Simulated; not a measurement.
**Scatterers in a Pb chain started as a strip of triangles**

Wanted: T(E), conductance and thermopower of the chain with each of a few defects.

Calculated with an electronic-structure code; DFT LDA, plane waves, PAW; relaxation of a chain's period, in the first sound run; inputs show where later runs differ.

### 1. Starting point

The cell holds 2 atoms: 2 Pb. Cell: a = 9.000 Å, b = 7.500 Å, c = 2.857 Å, α = 90.0°, β = 90.0°, γ = 90.0°. Vacuum lies along a and b. The structure's axis is c.

### 2. Relaxing the period

Band widths follow the bond lengths, so the chain is relaxed first. The atoms and the third cell vector are free; the box across stays fixed as vacuum. Moments are seeded so that a magnetic state can form if it lies lower. A Fermi-Dirac smearing is set since the result may be a metal. The pressure printed is a third of the stress's trace over the whole box, vacuum included; only the stress along the axis is relaxed.

input.yaml reads:

```yaml
crystal:
  lattice:
    - [9.0, 0.0, 0.0]
    - [0.0, 7.5, 0.0]
    - [0.0, 0.0, 2.85722]
  atoms:
    - { symbol: Pb, position: [0.364382222, 0.5, 0.0], spin: 0.5 }
    - { symbol: Pb, position: [0.635617778, 0.5, 0.5], spin: 0.5 }
magnetization:
  spin_polarized: true
kpoints:
  mp_grid: { grid: [1, 1, 28] }
scf:
  occupations: { method: fermi_dirac, width: 0.05 }
hamiltonian:
  xc: lda
relax:
  cell: { fix: [a, b, alpha, beta, gamma] }
  max_steps: 60
```

Command:

```sh
$ dft run input.yaml --threads 4 --pin off --max-ram 8192MiB --backend cpu --events-out ev --progress --plain --runs-dir out
```

Numbers of over 12 decimals in the logs are rounded to 6 here.

Output:

```text
Engine: dft, x86_64-unknown-linux-gnu
Pseudopotentials: kind: paw
Pseudopotential: Pb, paw, valence charge 14, recommended cutoff 420 eV (normal), Pb.paw
Functional definition: SPW92
  exchange = slater_x
  correlation = pw_c
Crystal: 2 atoms, lattice volume = 192.862 Å³
Basis set: ecut = 420 eV, 3771 PW (Γ)
Bands: 19, of which v1, the nominal top of the filled ones, is band 14 counted from 1 (13 counted from 0)
Symmetry: 8 space group operations
Space group: Pmma (ITA 51), of the structure as read, at distance tolerance 5.8e-5 Å
Magnetic group: BNS 51.289 (UNI 387), of the structure as read, at distance tolerance 5.8e-5 Å
k-points: 15 of 28
Non-local potential: Pb, projectors of the file, l = 0: 2, l = 1: 2, l = 2: 2, l = 3: 2
PAW form: soft (Blöchl's): semilocal exchange-correlation on the pseudo side does not see the compensation charge
PAW frozen core: Pb, regenerated for the run's functional, and the local potential with it (the file was generated under x = pbe(κ = 0.804, μ = 0.219515), c = pbe(β = 0.066725))
PAW one-centre angular grid: Pb, 590 points (default); XC on 64 Gauss nodes
Initial density: superposition of atomic densities (neutral atoms: chi_scale 0, normalization atom)
Starting moments: Σ|m| = 1 μB on 2 of 2 sites
Initial wavefunctions: pseudopotential atomic-orbital guess
Functional: x = slater, c = lda
iter 1 solved again at ethr=2.43e-3 eV; its pass at ethr=3.10e-3 eV (dr2=6.80e-1 eV) is discarded
SCF iter   1: F=—  HF=-23202.635088 eV  |F-HF|=—  |Δ(HF+E_count)|=         —  Δρ=1.35e-2 (↑1.35e-2 ↓1.09e-2)  dr2=6.90e-1  dr2_m=2.03e-1  M=0.130 μB ∫|m|=0.130 μB  β_m=0.30  ethr=2.43e-3  ⟨swp⟩=1.0  Hψ=4449  notcnv=0
preconditioner: auto → LDOS  [metal: Δε(μ)=0.058 eV  Ē_g=17.059 eV  σ=0.050 eV  W_gap=0.28  n_scr=20 (ndim 8)  ℏωp=14.1 eV  f_vac=0.533  D(μ)=1.69/eV (n_scr^D=8)]
spin=Collinear: LDOS preconditioning applied to the charge; magnetization (m = ρ↑ − ρ↓) channel mixes plain (no charge-response kernel on spin).
SCF iter   2: F=—  HF=-23202.518556 eV  |F-HF|=—  |Δ(HF+E_count)|=   1.17e-1  Δρ=8.97e-3 (↑8.97e-3 ↓8.08e-3)  dr2=3.26e-1  dr2_m=1.01e-1  M=0.115 μB ∫|m|=0.115 μB  β_m=0.30  ethr=2.43e-3  ⟨swp⟩=1.9  Hψ=621  notcnv=0
SCF iter   3: F=—  HF=-23202.423327 eV  |F-HF|=—  |Δ(HF+E_count)|=   9.52e-2  Δρ=6.63e-3 (↑4.81e-3 ↓6.63e-3)  dr2=3.67e-2  dr2_m=5.30e-2  M=0.058 μB ∫|m|=0.058 μB  β_m=0.30  ethr=1.17e-3  ⟨swp⟩=4.0  Hψ=1187  notcnv=0
SCF iter   4: F=—  HF=-23202.421892 eV  |F-HF|=—  |Δ(HF+E_count)|=   1.44e-3  Δρ=4.01e-3 (↑4.01e-3 ↓3.87e-3)  dr2=4.83e-3  dr2_m=2.67e-2  M=0.047 μB ∫|m|=0.047 μB  β_m=0.30  ethr=1.31e-4  ⟨swp⟩=2.7  Hψ=1282  notcnv=0
SCF iter   5: F=—  HF=-23202.424433 eV  |F-HF|=—  |Δ(HF+E_count)|=   2.54e-3  Δρ=2.88e-3 (↑2.71e-3 ↓2.88e-3)  dr2=9.93e-4  dr2_m=1.35e-2  M=0.034 μB ∫|m|=0.035 μB  β_m=0.30  ethr=1.73e-5  ⟨swp⟩=2.2  Hψ=1077  notcnv=0
SCF iter   6: F=—  HF=-23202.426564 eV  |F-HF|=—  |Δ(HF+E_count)|=   2.13e-3  Δρ=2.01e-3 (↑2.01e-3 ↓1.93e-3)  dr2=6.67e-5  dr2_m=6.83e-3  M=0.026 μB ∫|m|=0.027 μB  β_m=0.30  ethr=3.55e-6  ⟨swp⟩=3.0  Hψ=1102  notcnv=0
SCF iter   7: F=—  HF=-23202.427579 eV  |F-HF|=—  |Δ(HF+E_count)|=   1.02e-3  Δρ=1.40e-3 (↑1.40e-3 ↓1.40e-3)  dr2=4.82e-6  dr2_m=3.45e-3  M=0.020 μB ∫|m|=0.021 μB  β_m=0.30  ethr=2.38e-7  ⟨swp⟩=2.5  Hψ=977  notcnv=0
Mixer restart at iter 7: flushing history
spin-set hold released at iteration 7 (site moments contracting): the magnetisation degrees of freedom join the quasi-Newton model from the next iteration; the mixer history was flushed
SCF iter   8: F=—  HF=-23202.428090 eV  |F-HF|=—  |Δ(HF+E_count)|=   5.11e-4  Δρ=9.96e-4 (↑9.96e-4 ↓9.95e-4)  dr2=2.18e-6  dr2_m=1.75e-3  M=0.016 μB ∫|m|=0.016 μB  β_m=0.65  ethr=1.72e-8  ⟨swp⟩=2.1  Hψ=724  notcnv=0
SCF iter   9: F=—  HF=-23202.428682 eV  |F-HF|=—  |Δ(HF+E_count)|=   5.92e-4  Δρ=4.18e-5 (↑4.18e-5 ↓3.97e-5)  dr2=2.79e-7  dr2_m=2.90e-6  M=0.002 μB ∫|m|=0.003 μB  β_m=0.82  ethr=7.77e-9  ⟨swp⟩=3.0  Hψ=1100  notcnv=0
SCF iter  10: F=—  HF=-23202.428688 eV  |F-HF|=—  |Δ(HF+E_count)|=   6.00e-6  Δρ=1.83e-5 (↑1.58e-5 ↓1.83e-5)  dr2=2.11e-7  dr2_m=4.90e-7  M=0.001 μB ∫|m|=0.001 μB  β_m=0.91  ethr=3.57e-10  ⟨swp⟩=5.4  Hψ=2293  notcnv=0
SCF iter  11: F=—  HF=-23202.428690 eV  |F-HF|=—  |Δ(HF+E_count)|=   1.30e-6  Δρ=8.15e-6 (↑8.15e-6 ↓5.86e-6)  dr2=5.44e-7  dr2_m=2.17e-8  M=0.000 μB ∫|m|=0.000 μB  β_m=0.74  ethr=7.55e-10  ⟨swp⟩=2.6  Hψ=1030  notcnv=0
SCF iter  12: F=—  HF=-23202.428690 eV  |F-HF|=—  |Δ(HF+E_count)|=   1.01e-7  Δρ=5.97e-7 (↑5.73e-7 ↓5.97e-7)  dr2=3.75e-11  dr2_m=5.94e-10  M=0.000 μB ∫|m|=0.000 μB  β_m=0.87  ethr=3.57e-10  ⟨swp⟩=3.0  Hψ=2255  notcnv=0
SCF iter  13: F=-23202.428690 eV  HF=-23202.428690 eV  |F-HF|=0.00e0  |Δ(HF+E_count)|=   1.25e-9  Δρ=7.47e-8 (↑4.13e-8 ↓7.47e-8)  dr2=4.66e-12  dr2_m=5.28e-12  M=0.000 μB ∫|m|=0.000 μB  ethr=1.00e-12  ⟨swp⟩=2.9  Hψ=1185  notcnv=0
WARN: the starting moments were not kept: the SCF closed with an absolute magnetisation of 2.2e-6 μB, where they sum to 1 μB in size (2 sites). That is at most 0.1 of that sum. Measured as dr2_m measures the in/out step, that magnetisation stands 3.9e-13 eV from none, at or under the dr2_threshold of 1.0e-7 eV: it is no larger than a step whose dr2_m would equal this threshold. The system may hold no moment; this SCF [...]
SCF 1 converged in 13 iterations: F = -23202.428690 eV  dr2 = 4.66e-12
  greatest PAW one-centre occupation: 0.979 electrons in one spin orbital (limit 2), on the Pb atom at site 1 (counted from 0), in its partial waves of l = 2
relax step   1: F+E_penalty+E_count = -23202.42868969 eV  Δ(F+E_penalty+E_count) = +0.000e0 eV  max|allowed force component| = 2.270e0 eV/Å  Δτ_max = 0.0000 Å  P = +3.679 GPa  Ω = 192.862 Å³  fix = [a, b, alpha, beta, gamma]  reactions: a +3.900, b +0.341 GPa  (13 SCF iters, dr2 threshold 1.00e-7 eV, accepted)
Crystal: 2 atoms, lattice volume = 198.749 Å³
Basis set: ecut = 420 eV, 3855 PW (Γ)
Initial density: handed on by an earlier stage of this run
Starting moments: Σ|m| = 1 μB on 2 of 2 sites; this step starts from the density that it was given
Initial wavefunctions: those handed on with the density
iter 1 solved again at ethr=7.21e-5 eV; its pass at ethr=3.10e-3 eV (dr2=2.02e-2 eV) is discarded
SCF iter   1: F=—  HF=-23202.872278 eV  |F-HF|=—  |Δ(HF+E_count)|=         —  Δρ=4.00e-3 (↑4.00e-3 ↓3.47e-3)  dr2=1.99e-2  dr2_m=2.00e-2  M=0.001 μB ∫|m|=0.036 μB  β_m=0.30  ethr=7.21e-5  ⟨swp⟩=2.2  Hψ=4343  notcnv=0
[...]
iter 6 did not close the SCF: its close was put off for a magnetic moment that had not settled (scf_convergence_deferred on its scf_iter line)
SCF iter   6: F=-23202.943808 eV  HF=-23202.943808 eV  |F-HF|=1.64e-9  |Δ(HF+E_count)|=   6.85e-8  Δρ=7.90e-7 (↑7.90e-7 ↓7.47e-7)  dr2=9.18e-10  dr2_m=7.71e-10  M=-0.000 μB ∫|m|=0.000 μB  β_m=0.84  ethr=5.98e-10  ⟨swp⟩=2.0  Hψ=1852  notcnv=0
SCF iter   7: F=-23202.943808 eV  HF=-23202.943808 eV  |F-HF|=7.28e-12  |Δ(HF+E_count)|=   1.80e-9  Δρ=9.04e-8 (↑8.45e-8 ↓9.04e-8)  dr2=1.96e-11  dr2_m=4.19e-12  M=-0.000 μB ∫|m|=0.000 μB  ethr=3.28e-12  ⟨swp⟩=1.0  Hψ=1686  notcnv=0
the starting moments were not kept: the SCF closed with an absolute magnetisation of 1.2e-6 μB, where they sum to 1 μB in size (2 sites). That is at most 0.1 of that sum. Measured as dr2_m measures the in/out step, that magnetisation stands 1.5e-13 eV from none, at or under the dr2_threshold of 2.0e-7 eV: it is no larger than a step whose dr2_m would equal this threshold.
SCF 3 converged in 7 iterations: F = -23202.943808 eV  dr2 = 1.96e-11
relax step   3: F+E_penalty+E_count = -23202.94380789 eV  Δ(F+E_penalty+E_count) = -6.600e-2 eV  max|allowed force component| = 1.754e-1 eV/Å  Δτ_max = 0.0287 Å  P = +0.100 GPa  Ω = 203.180 Å³  energy of the carried Pulay correction = -4.018e-4 eV  fix = [a, b, alpha, beta, gamma]  reactions: a -1.341, b +0.350 GPa  (7 SCF iters, dr2 threshold 2.00e-7 eV, accepted)
[...]
relax step   4: F+E_penalty+E_count = -23202.96862251 eV  Δ(F+E_penalty+E_count) = -2.481e-2 eV  max|allowed force component| = 1.478e-2 eV/Å  Δτ_max = 0.0399 Å  P = -0.264 GPa  Ω = 210.364 Å³  energy of the carried Pulay correction = -6.638e-4 eV  fix = [a, b, alpha, beta, gamma]  reactions: a -0.857, b +0.331 GPa  (8 SCF iters, dr2 threshold 2.00e-7 eV, accepted)
[...]
relax step   5: F+E_penalty+E_count = -23202.96970723 eV  Δ(F+E_penalty+E_count) = -1.085e-3 eV  max|allowed force component| = 3.636e-2 eV/Å  Δτ_max = 0.0008 Å  P = -0.128 GPa  Ω = 208.860 Å³  energy of the carried Pulay correction = -6.101e-4 eV  fix = [a, b, alpha, beta, gamma]  reactions: a -0.763, b +0.333 GPa  (6 SCF iters, dr2 threshold 1.75e-7 eV, accepted)
[...]
relax step   6: F+E_penalty+E_count = -23202.96987376 eV  Δ(F+E_penalty+E_count) = -1.665e-4 eV  max|allowed force component| = 7.767e-3 eV/Å  Δτ_max = 0.0036 Å  P = -0.165 GPa  Ω = 208.911 Å³  energy of the carried Pulay correction = -6.119e-4 eV  fix = [a, b, alpha, beta, gamma]  reactions: a -0.829, b +0.334 GPa  (5 SCF iters, dr2 threshold 8.26e-8 eV, accepted)
Initial wavefunctions: pseudopotential atomic-orbital guess (no wavefunctions were taken with the density)
iter 1 solved again at ethr=1.71e-7 eV; its pass at ethr=3.10e-3 eV (dr2=4.79e-5 eV) is discarded
SCF iter   1: F=—  HF=-23202.970497 eV  |F-HF|=—  |Δ(HF+E_count)|=         —  Δρ=2.74e-5 (↑2.74e-5 ↓2.74e-5)  dr2=1.02e-6  dr2_m=1.35e-11  M=0.000 μB ∫|m|=0.000 μB  β_m=0.30  ethr=1.71e-7  ⟨swp⟩=3.5  Hψ=5080  notcnv=0
preconditioner: auto → LDOS  [metal: Δε(μ)=0.105 eV  Ē_g=16.245 eV  σ=0.050 eV  W_gap=0.47  n_scr=20 (ndim 8)  ℏωp=13.6 eV  f_vac=0.549  D(μ)=1.45/eV (n_scr^D=8)]
spin=Collinear: LDOS preconditioning applied to the charge; magnetization (m = ρ↑ − ρ↓) channel mixes plain (no charge-response kernel on spin).
SCF iter   2: F=—  HF=-23202.970491 eV  |F-HF|=—  |Δ(HF+E_count)|=   6.69e-6  Δρ=1.86e-5 (↑1.86e-5 ↓1.86e-5)  dr2=4.12e-7  dr2_m=6.97e-12  M=0.000 μB ∫|m|=0.000 μB  β_m=0.54  ethr=3.66e-9  ⟨swp⟩=2.5  Hψ=984  notcnv=0
SCF iter   3: F=—  HF=-23202.970495 eV  |F-HF|=—  |Δ(HF+E_count)|=   4.09e-6  Δρ=2.72e-6 (↑2.71e-6 ↓2.72e-6)  dr2=8.13e-9  dr2_m=2.35e-13  M=0.000 μB ∫|m|=0.000 μB  β_m=0.60  ethr=1.47e-9  ⟨swp⟩=2.5  Hψ=968  notcnv=0
SCF iter   4: F=—  HF=-23202.970495 eV  |F-HF|=—  |Δ(HF+E_count)|=   1.04e-7  Δρ=1.61e-7 (↑1.61e-7 ↓1.61e-7)  dr2=5.85e-11  dr2_m=5.44e-15  M=0.000 μB ∫|m|=0.000 μB  β_m=0.76  ethr=2.90e-11  ⟨swp⟩=2.3  Hψ=841  notcnv=0
SCF iter   5: F=-23202.970495 eV  HF=-23202.970495 eV  |F-HF|=0.00e0  |Δ(HF+E_count)|=  2.22e-10  Δρ=3.01e-8 (↑2.99e-8 ↓3.01e-8)  dr2=6.80e-12  dr2_m=2.17e-16  M=0.000 μB ∫|m|=0.000 μB  ethr=1.00e-12  ⟨swp⟩=6.1  Hψ=2486  notcnv=0
the starting moments were not kept: the SCF closed with an absolute magnetisation of 1.3e-8 μB, where they sum to 1 μB in size (2 sites). That is at most 0.1 of that sum. Measured as dr2_m measures the in/out step, that magnetisation stands 1.3e-17 eV from none, at or under the dr2_threshold of 2.0e-11 eV: it is no larger than a step whose dr2_m would equal this threshold.
SCF 7 converged in 5 iterations: F = -23202.970495 eV  dr2 = 6.80e-12
relax step   7: F+E_penalty+E_count = -23202.97049472 eV  Δ(F+E_penalty+E_count) = -6.210e-4 eV  max|allowed force component| = 7.673e-3 eV/Å  Δτ_max = 0.0000 Å  P = -0.164 GPa  Ω = 208.911 Å³  fix = [a, b, alpha, beta, gamma]  reactions: a -0.830, b +0.334 GPa  stress off target by 3.91e-3 GPa on what of the cell is left free  SCF on the basis re-selected at this cell (its energy is not comparable with the rows above)  (5 SCF iters)
basis re-selected at this cell: Δ(F+E_penalty+E_count) = -6.210e-4 eV, ΔP = +0.001 GPa vs the last step (what re-selecting the basis moved, of the pressure what is left beyond the Pulay correction that the steps carried, after the strain that the cell walked since its last selection, with what the two solves' SCF thresholds leave and, on support functions, any second-order correction that the steps lacked; it is no measure of the basis error at this ecutwfc). The dense FFT grid was sized anew with the basis: this SCF ran on 64×54×24 points, the steps before it on 64×54×20, so part of this shift can come from that change (see relax.cell in the input reference). [rest of the remark cut]
SCF converged after 5 iterations
Magnetization: 0.0000 μB (14.0000 up, 14.0000 down)
Absolute magnetization: 0.0000 μB (∫|ρ↑−ρ↓|, with the PAW one-centre terms)
Spin contamination: 0.0000 ħ² per cell (⟨S²⟩ above its minimum at these occupations)
Per-site moments (μB) at R_I (Å): [(2.1480560480863306e-9, 1.276677), (2.1480560453478028e-9, 1.276677)]
Free energy (F): -23202.970495 eV
Harris-Foulkes:  -23202.970495 eV  (|F-HF|=0.00e0)
Internal energy: -23202.958537 eV  (E = F + TS)
E sigma→0 (E₀):  -23202.964516 eV
Entropy (-TS):   -0.011958 eV (-5.979 meV/atom)
Fermi energy:    0.087887 eV
--- Per-component energies (eV) ---
  E_band       = -370.099267
  E_kinetic    = 579.086690
  E_local      = -5183.019101  (includes V_loc(G=0)·N_el)
  E_nonlocal   = 707.376325
  E_hartree    = 2232.762317
  E_xc         = -436.323807
  E_vxc        = -264.532766  (∫ρ·V_xc dr)
  E_paw        = -20205.810797  (= ΣΔE_a)
  E_vpaw       = -674.535077  (= ΣTr[D̂ρ^β])
  E_aug_tail   = 0.000091  (compensation charges beyond the density's cutoff)
  E_ewald      = -896.874829
  E_core_change = -0.155427  (= ΣΔE_core)
  E_smearing   = -0.011958  (= −TS)
  E_closure    = 0.000000  (closes the sum)
  Σ components = -23202.970495   (vs F -23202.970495, Δ=0.00e0)
--- Forces (eV/Å), atoms counted from 1 ---
  atom   1  Pb    -0.00767301    -0.00000000     0.00000000
  atom   2  Pb     0.00767301     0.00000000     0.00000000
  max |Σ_I F_I| component: 8.67e-19 eV/Å
--- Stress (GPa, compression-positive) ---
       -0.829813       0.000000       0.000000
        0.000000       0.334143       0.000000
        0.000000       0.000000       0.003913
  P = ⅓ Tr σ = -0.1639 GPa (-1.639 kbar)
--- Relaxed structure (6 steps of the walk, 6 accepted, 1 SCFs on fresh bases) ---
  F+E_penalty+E_count = -23202.97049472 eV   max|allowed force component| = 7.673e-3 eV/Å   (the final SCF, on the basis selected at the relaxed cell)
  cell:  # Å, volume = 208.9109 Å³
    - [9.0, 0.0, 0.0]
    - [0.0, 7.5, 0.0]
    - [0.0, 0.0, 3.094976]
  atoms:
    - { symbol: Pb, position: [0.350024, 0.500000, 0.0] }
    - { symbol: Pb, position: [0.649976, 0.500000, 0.5] }
```

Elapsed: 4.3 s, on 4 threads of AMD EPYC 9R45, shared host; peak memory 0.56 GiB; 15 s of CPU time.

The steps of the relaxation:

| step | energy less that of the first step (eV) | largest force component (eV/Å) | pressure (GPa) | volume (Å³) |
| --- | --- | --- | --- | --- |
| 1 | 0.0000 | 2.2702 | 3.68 | 192.86 |
| 2 | -0.4491 | 0.2974 | 0.37 | 198.75 |
| 3 | -0.5151 | 0.1754 | 0.10 | 203.18 |
| 4 | -0.5399 | 0.0148 | -0.26 | 210.36 |
| 5 | -0.5410 | 0.0364 | -0.13 | 208.86 |
| 6 | -0.5412 | 0.0078 | -0.16 | 208.91 |
| 7* | -0.5418 | 0.0077 | -0.16 | 208.91 |

Relaxation steps marked * repeat the geometry before them on a plane-wave basis chosen anew for their cell, so energy and pressure can jump there.

Forces are held to the 8 operations that the run works with; a distortion that breaks them can't arise in this run.

| cell as run | before | after | change |
| --- | --- | --- | --- |
| c (Å) | 2.857 | 3.095 | +8.3 % |

The atoms that moved most (Å, along periodic axes as changes of fractional coordinates times the final cell, across vacuum about the mean position):

| atom | dx | dy | dz | length |
| --- | --- | --- | --- | --- |
| Pb1 | -0.129 | 0.000 | 0.000 | 0.129 |
| Pb2 | 0.129 | 0.000 | 0.000 | 0.129 |

Final coordinates:

```cif
data_structure
_symmetry_space_group_name_H-M 'P 1'
_symmetry_Int_Tables_number 1
_cell_length_a 9.0000
_cell_length_b 7.5000
_cell_length_c 3.0950
_cell_angle_alpha 90.000
_cell_angle_beta 90.000
_cell_angle_gamma 90.000
_cell_volume 208.91
loop_
_atom_site_label
_atom_site_type_symbol
_atom_site_fract_x
_atom_site_fract_y
_atom_site_fract_z
_atom_site_occupancy
Pb1 Pb 0.35002 0.50000 0.00000 1
Pb2 Pb 0.64998 0.50000 0.50000 1
```

This step gave:

```
energy at zero smearing    : -23202.9645 eV
cell length along the wire : 3.095 Å
```

The cell's length comes to 3.095 Å with no moment.

[end of part 1 of 4]

[Logs are printed without paths, hosts, clocks, repeated set-up lines and the standing remarks that a program may print on its own settings, such as how far it seeks lower states.]

[Hosts, paths, dates, database ids (printed as entryN), source tags and the programs' standing remarks are cut or masked in the printed files.]
